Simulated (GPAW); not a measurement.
## Se/Na(100) in an electric field

How does Se/Na(100) screen a perpendicular field?

Program: GPAW 26.7.0. Level of theory: GPAW, PAW setups; slab in vacuum. Results are calculated unless marked as measured.

### 1. Set-up

The cell holds 6 atoms: 5 Na and 1 Se. Its edges and angles: a = 4.230 Å, b = 4.230 Å, c = 27.463 Å, α = 90.0°, β = 90.0°, γ = 90.0°. Vacuum lies along c.

As a file:

```cif
data_structure
_symmetry_space_group_name_H-M 'P 1'
_symmetry_Int_Tables_number 1
_cell_length_a 4.2300
_cell_length_b 4.2300
_cell_length_c 27.4630
_cell_angle_alpha 90.000
_cell_angle_beta 90.000
_cell_angle_gamma 90.000
_cell_volume 491.39
loop_
_atom_site_label
_atom_site_type_symbol
_atom_site_fract_x
_atom_site_fract_y
_atom_site_fract_z
_atom_site_occupancy
Na1 Na 0.00000 0.00000 0.29130 1
Na2 Na 0.50000 0.50000 0.36831 1
Na3 Na 0.00000 0.00000 0.44533 1
Na4 Na 0.50000 0.50000 0.52234 1
Na5 Na 0.00000 0.00000 0.59935 1
Se6 Se 0.00000 0.00000 0.70870 1
```

### 2. Relaxing the atoms

Forces are removed first; all later runs use this geometry. The lowest 3 atoms are held at bulk positions and keep their forces.

File run.py:

```python
import json
import numpy as np
from ase import Atoms
from ase.constraints import FixAtoms
from ase.optimize import BFGS
from gpaw import GPAW, PW

slab = Atoms(
    ['Na', 'Na', 'Na', 'Na', 'Na', 'Se'],
    positions=[
        [0.00000, 0.00000, 8.00000],
        [2.11500, 2.11500, 10.11500],
        [0.00000, 0.00000, 12.23000],
        [2.11500, 2.11500, 14.34500],
        [0.00000, 0.00000, 16.46000],
        [0.00000, 0.00000, 19.46300]],
    cell=[[4.23, 0.0, 0.0], [0.0, 4.23, 0.0], [0.0, 0.0, 27.463]],
    pbc=[True, True, False])

slab.calc = GPAW(mode=PW(400), xc='PBE', kpts={'size': (8, 8, 1), 'gamma': True},
                 occupations={'name': 'fermi-dirac', 'width': 0.1}, nbands='140%',
                 convergence={'density': 0.0001}, maxiter=200,
                 poissonsolver={'dipolelayer': 'xy'},
                 symmetry={'tolerance': 1e-3, 'extra_ids': [1, 1, 1, 0, 0, 0]}, txt='slab.txt')
result = {}
slab.set_constraint(FixAtoms([0, 1, 2]))
path = []
opt = BFGS(slab, maxstep=0.2)
opt.attach(lambda: path.append((slab.get_potential_energy(), slab.positions.tolist(), slab.get_forces().tolist())))
result['relaxed'] = bool(opt.run(fmax=0.05, steps=30))
result['path'] = path
energy = slab.get_potential_energy()
fermi = slab.calc.get_fermi_level()
v = slab.calc.get_electrostatic_potential().mean((0, 1)) - fermi
n = slab.calc.get_pseudo_density().mean((0, 1))
L = slab.cell[2, 2]
z = np.arange(len(v)) * L / len(v)
low, high = slab.positions[:, 2].min(), slab.positions[:, 2].max()
below, above = np.interp([low - 5.8, high + 5.8], z, v)
slopes = [np.interp(x, z, np.gradient(v, z)) for x in (low - 5.8, high + 5.8)]
eps = np.array([[slab.calc.get_eigenvalues(k, s) for k in range(len(slab.calc.get_ibz_k_points()))]
                for s in range(slab.calc.get_number_of_spins())]) - fermi
top, bottom = eps[eps < 0].max(), eps[eps > 0].min()
dipole = slab.get_dipole_moment()[2]
print(f'energy {energy:.4f} eV, Fermi level {fermi:.4f} eV, dipole {dipole:.5f} e A')
print(f'potential 5.8 A off the faces, from the Fermi level: lower {below:.4f} eV, upper {above:.4f} eV')
print(f'slope of the potential there: lower {slopes[0]:.5f}, upper {slopes[1]:.5f} eV/A')
print(f'nearest levels on the mesh: {top:.4f} and {bottom:.4f} eV')
print('magnetic moment', round(slab.get_magnetic_moment(), 3))
result.update(energy=energy, fermi=fermi, dipole=dipole, below=below, above=above, slopes=slopes, edges=[top, bottom],
              z=z.tolist(), v=v.tolist(), n=n.tolist(), positions=slab.positions.tolist(),
              forces=slab.get_forces(apply_constraint=False).tolist(), moments=slab.get_magnetic_moments().tolist())
json.dump(result, open('result.json', 'w'))
```

On the command line:

```bash
$ OMP_NUM_THREADS=1 OPENBLAS_NUM_THREADS=1 python run.py
```

What it wrote:

```text
Step          Energy          fmax
BFGS:    0       -8.390978        0.751428
BFGS:    1       -8.405586        0.731174
BFGS:    2       -8.538312        0.228632
BFGS:    3       -8.541220        0.143107
BFGS:    4       -8.543593        0.044143
energy -8.4666 eV, Fermi level -2.4114 eV, dipole -0.39805 e A
potential 5.8 A off the faces, from the Fermi level: lower 2.7066 eV, upper 6.7404 eV
slope of the potential there: lower -0.00057, upper 0.00005 eV/A
nearest levels on the mesh: -0.0361 and 0.0229 eV
magnetic moment 0.0
```

It took 4.2 min on 1 thread of Intel Xeon Platinum 8488C (Sapphire Rapids), shared host; peak memory 0.32 GiB.

Relaxation path:

```
step  energy less that of the first step (eV)  largest force (eV/Å)
   1                                   0.0000                0.7514
   2                                  -0.0142                0.7312
   3                                  -0.1495                0.2286
   4                                  -0.1523                0.1431
   5                                  -0.1547                0.0441
```

The atoms that moved most (Å):

```csv
atom,dx,dy,dz,length
Na5,0.000,0.000,0.182,0.182
Se6,0.000,0.000,-0.160,0.160
Na4,0.000,0.000,-0.026,0.026
```

Final coordinates:

```xyz
6
Lattice="4.2300 0.0000 0.0000 0.0000 4.2300 0.0000 0.0000 0.0000 27.4630" Properties=species:S:1:pos:R:3
Na    0.0000    0.0000    8.0000
Na    2.1150    2.1150   10.1150
Na    0.0000    0.0000   12.2300
Na    2.1150    2.1150   14.3195
Na    0.0000    0.0000   16.6421
Se    0.0000    0.0000   19.3027
```

Numbers from this step:

* dipole along the normal: -0.3981 e·Å
* levels nearest the Fermi level on the mesh: -0.03606, 0.02286 eV from the Fermi level
* upper work function: 6.740 eV
* lower work function: 2.707 eV

The electrostatic potential energy of an electron (without an applied field's), less the Fermi level, planar mean oscillates, so the rows of the table below give means over windows of 1 Å about each position, cut where the curve ends. Its maxima inside the range that stand out by 2 % of the span (Å: eV): 9.1: 0.800, 11.2: 0.819, 13.3: 0.770, 15.4: 0.955, 18.1: 4.44, 26.9: 6.74. Its minima: 8.0: -1.77, 10.1: -1.62, 12.2: -1.66, 14.3: -1.59, 16.6: -1.40, 19.3: -7.19.

The electrostatic potential energy of an electron (without an applied field's), less the Fermi level, planar mean by z; means over each step:

| z (Å) | electrostatic potential energy of an electron (without an applied field's), less the Fermi level, planar mean (eV) |
| --- | --- |
| 0 | 3.46 |
| 1 | 2.71 |
| 2 | 2.71 |
| 3 | 2.71 |
| 4 | 2.70 |
| 5 | 2.65 |
| 6 | 2.39 |
| 7 | 1.20 |
| 8 | -1.17 |
| 9 | 0.500 |
| 10 | -0.997 |
| 11 | 0.447 |
| 12 | -0.884 |
| 13 | 0.240 |
| 14 | -0.706 |
| 15 | 0.182 |
| 16 | 0.0203 |
| 17 | 0.321 |
| 18 | 3.95 |
| 19 | -2.73 |
| 20 | 2.01 |
| 21 | 6.46 |
| 22 | 6.73 |
| 23 | 6.74 |
| 24 | 6.74 |
| 25 | 6.74 |
| 26 | 6.74 |
| 27 | 6.51 |

The pseudo valence density, planar mean oscillates, so the rows of the table below give means over windows of 2.15 Å about each position, cut where the curve ends. Its maxima inside the range that stand out by 2 % of the span (Å: e/Å³): 7.9: 0.478, 10.1: 0.491, 12.2: 0.494, 14.4: 0.484, 16.7: 0.453, 18.9: 0.201, 19.7: 0.198. Its minima: 9.0: 0.0355, 11.2: 0.0342, 13.3: 0.0349, 15.4: 0.0269, 17.6: 0.0315, 19.3: 0.0950.

The pseudo valence density, planar mean by z; means over each step:

```csv
z (Å),"pseudo valence density, planar mean (e/Å³)"
1.07,1.2e-6
3.22,6.7e-5
5.37,0.00236
7.52,0.168
9.67,0.184
11.82,0.183
13.97,0.183
16.12,0.169
18.27,0.0995
20.42,0.0758
22.57,3.7e-4
24.72,6.0e-7
```

The relaxation lowered the energy of the cell by 0.155 eV (energies extrapolated to zero smearing; the optimiser's log prints free energies). The largest force left on a free atom is 0.044 eV/Å.

### 3. Plane waves, PBE

With the geometry fixed, the planar mean of the potential gives the vacuum level on each side.

run.py, as its differences from that of step 2:

```diff
@@ -3,4 +3,2 @@
 from ase import Atoms
-from ase.constraints import FixAtoms
-from ase.optimize import BFGS
 from gpaw import GPAW, PW
@@ -13,5 +11,5 @@
         [0.00000, 0.00000, 12.23000],
-        [2.11500, 2.11500, 14.34500],
-        [0.00000, 0.00000, 16.46000],
-        [0.00000, 0.00000, 19.46300]],
+        [2.11500, 2.11500, 14.31947],
+        [-0.00000, 0.00000, 16.64210],
+        [-0.00000, -0.00000, 19.30270]],
     cell=[[4.23, 0.0, 0.0], [0.0, 4.23, 0.0], [0.0, 0.0, 27.463]],
@@ -21,12 +19,6 @@
                  occupations={'name': 'fermi-dirac', 'width': 0.1}, nbands='140%',
-                 convergence={'density': 0.0001}, maxiter=200,
+                 convergence={'density': 1e-05}, maxiter=200,
                  poissonsolver={'dipolelayer': 'xy'},
-                 symmetry={'tolerance': 1e-3, 'extra_ids': [1, 1, 1, 0, 0, 0]}, txt='slab.txt')
+                 symmetry={'tolerance': 1e-3}, txt='slab.txt')
 result = {}
-slab.set_constraint(FixAtoms([0, 1, 2]))
-path = []
-opt = BFGS(slab, maxstep=0.2)
-opt.attach(lambda: path.append((slab.get_potential_energy(), slab.positions.tolist(), slab.get_forces().tolist())))
-result['relaxed'] = bool(opt.run(fmax=0.05, steps=30))
-result['path'] = path
 energy = slab.get_potential_energy()
```

What it wrote:

```text
energy -8.4669 eV, Fermi level -2.4112 eV, dipole -0.39874 e A
potential 5.8 A off the faces, from the Fermi level: lower 2.7069 eV, upper 6.7398 eV
slope of the potential there: lower -0.00053, upper 0.00000 eV/A
nearest levels on the mesh: -0.0361 and 0.0220 eV
magnetic moment 0.0
```

It took 81 s on 1 thread; peak memory 0.31 GiB.

Numbers from this step:

```
dipole along the normal                    : -0.3987 e·Å
levels nearest the Fermi level on the mesh : -0.03614, 0.02200 eV from the Fermi level
```

The electrostatic potential energy of an electron (without an applied field's), less the Fermi level, planar mean oscillates, so the rows of the table below give means over windows of 1 Å about each position, cut where the curve ends. Its maxima inside the range that stand out by 2 % of the span (Å: eV): 9.1: 0.800, 11.2: 0.819, 13.3: 0.770, 15.4: 0.955, 18.1: 4.44, 25.4: 6.74. Its minima: 8.0: -1.77, 10.1: -1.62, 12.2: -1.66, 14.3: -1.59, 16.6: -1.40, 19.3: -7.19.

Table of electrostatic potential energy of an electron (without an applied field's), less the Fermi level, planar mean by z; means over each step:

z (Å), electrostatic potential energy of an electron (without an applied field's), less the Fermi level, planar mean (eV) and a bar from the least value:
```
        0       3.46 ####################
        1       2.71 #################
        2       2.71 #################
        3       2.71 #################
        4       2.70 #################
        5       2.65 #################
        6       2.39 ################
        7       1.20 ############
        8      -1.17 #####
        9       0.50 ##########
       10      -1.00 #####
       11       0.45 ##########
       12      -0.88 ######
       13       0.24 #########
       14      -0.71 ######
       15       0.18 #########
       16       0.02 #########
       17       0.32 ##########
       18       3.95 #####################
       19      -2.73 
       20       2.01 ###############
       21       6.46 #############################
       22       6.73 ##############################
       23       6.74 ##############################
       24       6.74 ##############################
       25       6.74 ##############################
       26       6.74 ##############################
       27       6.51 #############################
```

The pseudo valence density, planar mean oscillates, so the rows of the table below give means over windows of 2.15 Å about each position, cut where the curve ends. Its maxima inside the range that stand out by 2 % of the span (Å: e/Å³): 7.9: 0.478, 10.1: 0.491, 12.2: 0.494, 14.4: 0.484, 16.7: 0.453, 18.9: 0.201, 19.7: 0.198. Its minima: 9.0: 0.0355, 11.2: 0.0342, 13.3: 0.0349, 15.4: 0.0269, 17.6: 0.0315, 19.3: 0.0950.

Table of pseudo valence density, planar mean by z; means over each step:

z (Å), pseudo valence density, planar mean (e/Å³) and a bar:
```
     1.07      0.000 
     3.22      0.000 
     5.37      0.002 
     7.52      0.168 ###########################
     9.67      0.184 ##############################
    11.82      0.183 ##############################
    13.97      0.183 ##############################
    16.12      0.169 ############################
    18.27      0.099 ################
    20.42      0.076 ############
    22.57      0.000 
    24.72      0.000
```

The potential is flat to 5.3e-4 eV/Å where it is read, so the vacuum is wide enough.

### 4. Field on

A uniform field along the normal polarises the slab; the atoms stay fixed, so this is the electronic response alone.

run.py, as its differences from that of step 3:

```diff
@@ -4,2 +4,3 @@
 from gpaw import GPAW, PW
+from gpaw.external import ConstantElectricField
 
@@ -21,2 +22,3 @@
                  poissonsolver={'dipolelayer': 'xy'},
+                 external=ConstantElectricField(-0.2, [0, 0, 1]),
                  symmetry={'tolerance': 1e-3}, txt='slab.txt')
```

What it wrote:

```text
energy -8.5750 eV, Fermi level -2.3532 eV, dipole -0.68151 e A
potential 5.8 A off the faces, from the Fermi level: lower 1.1577 eV, upper 8.0498 eV
slope of the potential there: lower -0.00023, upper -0.00001 eV/A
nearest levels on the mesh: -0.0349 and 0.0174 eV
magnetic moment 0.0
```

It took 2.6 min on 1 thread; peak memory 0.46 GiB.

Numbers from this step:

```yaml
dipole_along_the_normal: -0.6815 e·Å
levels_nearest_the_fermi_level_on_the_mesh: -0.03491, 0.01735 eV from the Fermi level
potential_below_the_slab_the_applied_field_s_own_ramp_left_out: 1.158 eV from the Fermi level
potential_above_the_slab_the_applied_field_s_own_ramp_left_out: 8.050 eV from the Fermi level
```

The electrostatic potential energy of an electron (without an applied field's), less the Fermi level, planar mean oscillates, so the rows of the table below give means over windows of 1 Å about each position, cut where the curve ends. Its maxima inside the range that stand out by 2 % of the span (Å: eV): 9.1: -0.116, 11.2: 0.303, 13.3: 0.686, 15.4: 1.30, 18.1: 5.31, 25.0: 8.05. Its minima: 7.9: -2.92, 10.1: -2.35, 12.2: -1.96, 14.3: -1.48, 16.5: -0.831, 19.3: -6.08.

Electrostatic potential energy of an electron (without an applied field's), less the Fermi level, planar mean against z; means over each step:

| z (Å) | electrostatic potential energy of an electron (without an applied field's), less the Fermi level, planar mean (eV) |
| --- | --- |
| 0 | 2.45 |
| 1 | 1.16 |
| 2 | 1.16 |
| 3 | 1.16 |
| 4 | 1.15 |
| 5 | 1.12 |
| 6 | 0.906 |
| 7 | -0.161 |
| 8 | -2.33 |
| 9 | -0.441 |
| 10 | -1.74 |
| 11 | -0.100 |
| 12 | -1.23 |
| 13 | 0.0961 |
| 14 | -0.651 |
| 15 | 0.437 |
| 16 | 0.473 |
| 17 | 0.969 |
| 18 | 4.80 |
| 19 | -1.68 |
| 20 | 3.22 |
| 21 | 7.75 |
| 22 | 8.03 |
| 23 | 8.05 |
| 24 | 8.05 |
| 25 | 8.05 |
| 26 | 8.05 |
| 27 | 7.66 |

The dipole is now -0.682 e Å, against -0.40 in the run without a field.

### 5. Field on

run.py, as its differences from that of step 4:

```diff
@@ -22,3 +22,3 @@
                  poissonsolver={'dipolelayer': 'xy'},
-                 external=ConstantElectricField(-0.2, [0, 0, 1]),
+                 external=ConstantElectricField(-0.1, [0, 0, 1]),
                  symmetry={'tolerance': 1e-3}, txt='slab.txt')
```

What it wrote:

```text
energy -8.5137 eV, Fermi level -2.3811 eV, dipole -0.54058 e A
potential 5.8 A off the faces, from the Fermi level: lower 1.9274 eV, upper 7.3944 eV
slope of the potential there: lower -0.00034, upper -0.00001 eV/A
nearest levels on the mesh: -0.0355 and 0.0201 eV
magnetic moment 0.0
```

Elapsed: 2.9 min, on 1 thread; peak memory 0.46 GiB.

This step gave:

- dipole along the normal: -0.5406 e·Å
- levels nearest the Fermi level on the mesh: -0.03551, 0.02014 eV from the Fermi level
- potential below the slab, the applied field's own ramp left out: 1.927 eV from the Fermi level
- potential above the slab, the applied field's own ramp left out: 7.394 eV from the Fermi level

The electrostatic potential energy of an electron (without an applied field's), less the Fermi level, planar mean oscillates, so the rows of the table below give means over windows of 1 Å about each position, cut where the curve ends. Its maxima inside the range that stand out by 2 % of the span (Å: eV): 9.1: 0.342, 11.2: 0.561, 13.3: 0.728, 15.4: 1.13, 18.1: 4.87, 24.8: 7.39. Its minima: 8.0: -2.34, 10.1: -1.98, 12.2: -1.81, 14.3: -1.54, 16.6: -1.11, 19.3: -6.64.

Table of electrostatic potential energy of an electron (without an applied field's), less the Fermi level, planar mean by z; means over each step:

| z (Å) | electrostatic potential energy of an electron (without an applied field's), less the Fermi level, planar mean (eV) |
| --- | --- |
| 0 | 2.95 |
| 1 | 1.93 |
| 2 | 1.93 |
| 3 | 1.93 |
| 4 | 1.92 |
| 5 | 1.88 |
| 6 | 1.65 |
| 7 | 0.518 |
| 8 | -1.75 |
| 9 | 0.0296 |
| 10 | -1.37 |
| 11 | 0.174 |
| 12 | -1.06 |
| 13 | 0.168 |
| 14 | -0.679 |
| 15 | 0.310 |
| 16 | 0.247 |
| 17 | 0.645 |
| 18 | 4.37 |
| 19 | -2.20 |
| 20 | 2.62 |
| 21 | 7.10 |
| 22 | 7.38 |
| 23 | 7.39 |
| 24 | 7.39 |
| 25 | 7.39 |
| 26 | 7.39 |
| 27 | 7.08 |

The dipole is now -0.541 e Å, against -0.40 in the run without a field.

### 6. In a field

run.py, as its differences from that of step 5:

```diff
@@ -22,3 +22,3 @@
                  poissonsolver={'dipolelayer': 'xy'},
-                 external=ConstantElectricField(-0.1, [0, 0, 1]),
+                 external=ConstantElectricField(-0.05, [0, 0, 1]),
                  symmetry={'tolerance': 1e-3}, txt='slab.txt')
```

What it wrote:

```text
energy -8.4884 eV, Fermi level -2.3960 eV, dipole -0.46979 e A
potential 5.8 A off the faces, from the Fermi level: lower 2.3160 eV, upper 7.0671 eV
slope of the potential there: lower -0.00042, upper 0.00000 eV/A
nearest levels on the mesh: -0.0357 and 0.0215 eV
magnetic moment 0.0
```

Elapsed: 2.3 min, on 1 thread; peak memory 0.46 GiB.

### 7. In a field

run.py, as its differences from that of step 6:

```diff
@@ -22,3 +22,3 @@
                  poissonsolver={'dipolelayer': 'xy'},
-                 external=ConstantElectricField(-0.05, [0, 0, 1]),
+                 external=ConstantElectricField(0.05, [0, 0, 1]),
                  symmetry={'tolerance': 1e-3}, txt='slab.txt')
```

What it wrote:

```text
energy -8.4484 eV, Fermi level -2.4275 eV, dipole -0.32755 e A
potential 5.8 A off the faces, from the Fermi level: lower 3.1006 eV, upper 6.4134 eV
slope of the potential there: lower -0.00065, upper 0.00000 eV/A
nearest levels on the mesh: -0.0363 and 0.0242 eV
magnetic moment 0.0
```

Run time: 2.3 min. Hardware: 1 thread; peak memory 0.46 GiB.

### 8. Field on

run.py, as its differences from that of step 7:

```diff
@@ -22,3 +22,3 @@
                  poissonsolver={'dipolelayer': 'xy'},
-                 external=ConstantElectricField(0.05, [0, 0, 1]),
+                 external=ConstantElectricField(0.1, [0, 0, 1]),
                  symmetry={'tolerance': 1e-3}, txt='slab.txt')
```

What it wrote:

```text
energy -8.4337 eV, Fermi level -2.4441 eV, dipole -0.25610 e A
potential 5.8 A off the faces, from the Fermi level: lower 3.4970 eV, upper 6.0873 eV
slope of the potential there: lower -0.00083, upper 0.00001 eV/A
nearest levels on the mesh: -0.0366 and 0.0257 eV
magnetic moment 0.0
```

Wall time 2 min (1 thread); peak memory 0.46 GiB.

The dipole is now -0.256 e Å, against -0.40 in the run without a field.

### 9. In a field

run.py, as its differences from that of step 8:

```diff
@@ -22,3 +22,3 @@
                  poissonsolver={'dipolelayer': 'xy'},
-                 external=ConstantElectricField(0.1, [0, 0, 1]),
+                 external=ConstantElectricField(0.2, [0, 0, 1]),
                  symmetry={'tolerance': 1e-3}, txt='slab.txt')
```

What it wrote:

```text
energy -8.4151 eV, Fermi level -2.4799 eV, dipole -0.11216 e A
potential 5.8 A off the faces, from the Fermi level: lower 4.3004 eV, upper 5.4354 eV
slope of the potential there: lower -0.00131, upper 0.00002 eV/A
nearest levels on the mesh: -0.0370 and 0.0246 eV
magnetic moment 0.0
```

Elapsed: 2.3 min, on 1 thread; peak memory 0.46 GiB.

The electrostatic potential energy of an electron (without an applied field's), less the Fermi level, planar mean oscillates, so the rows of the table below give means over windows of 2.2 Å about each position, cut where the curve ends. Its maxima inside the range that stand out by 2 % of the span (Å: eV): 9.0: 1.73, 11.2: 1.33, 13.2: 0.854, 15.4: 0.609, 18.1: 3.56, 26.9: 5.44. Its minima: 8.0: -0.620, 10.1: -0.894, 12.2: -1.36, 14.4: -1.71, 16.6: -1.98, 19.3: -8.30.

Electrostatic potential energy of an electron (without an applied field's), less the Fermi level, planar mean against z; means over each step:

| z (Å) | electrostatic potential energy of an electron (without an applied field's), less the Fermi level, planar mean (eV) |
| --- | --- |
| 1.10 | 4.35 |
| 3.30 | 4.29 |
| 5.50 | 4.04 |
| 7.70 | 1.16 |
| 9.90 | 0.553 |
| 12.10 | 0.0975 |
| 14.30 | -0.298 |
| 16.50 | -0.213 |
| 18.70 | -0.894 |
| 20.90 | 4.42 |
| 23.10 | 5.43 |
| 25.30 | 5.44 |

The dipole is now -0.112 e Å, against -0.40 in the run without a field.

(Part 1 of 2 ends here.)

[Logs are printed without paths, hosts, clocks, repeated set-up lines and the standing remarks that a program may print on its own settings, such as how far it seeks lower states.]

[Hosts, paths, dates, database ids (printed as entryN), source tags and the programs' standing remarks are cut or masked in the printed files.]
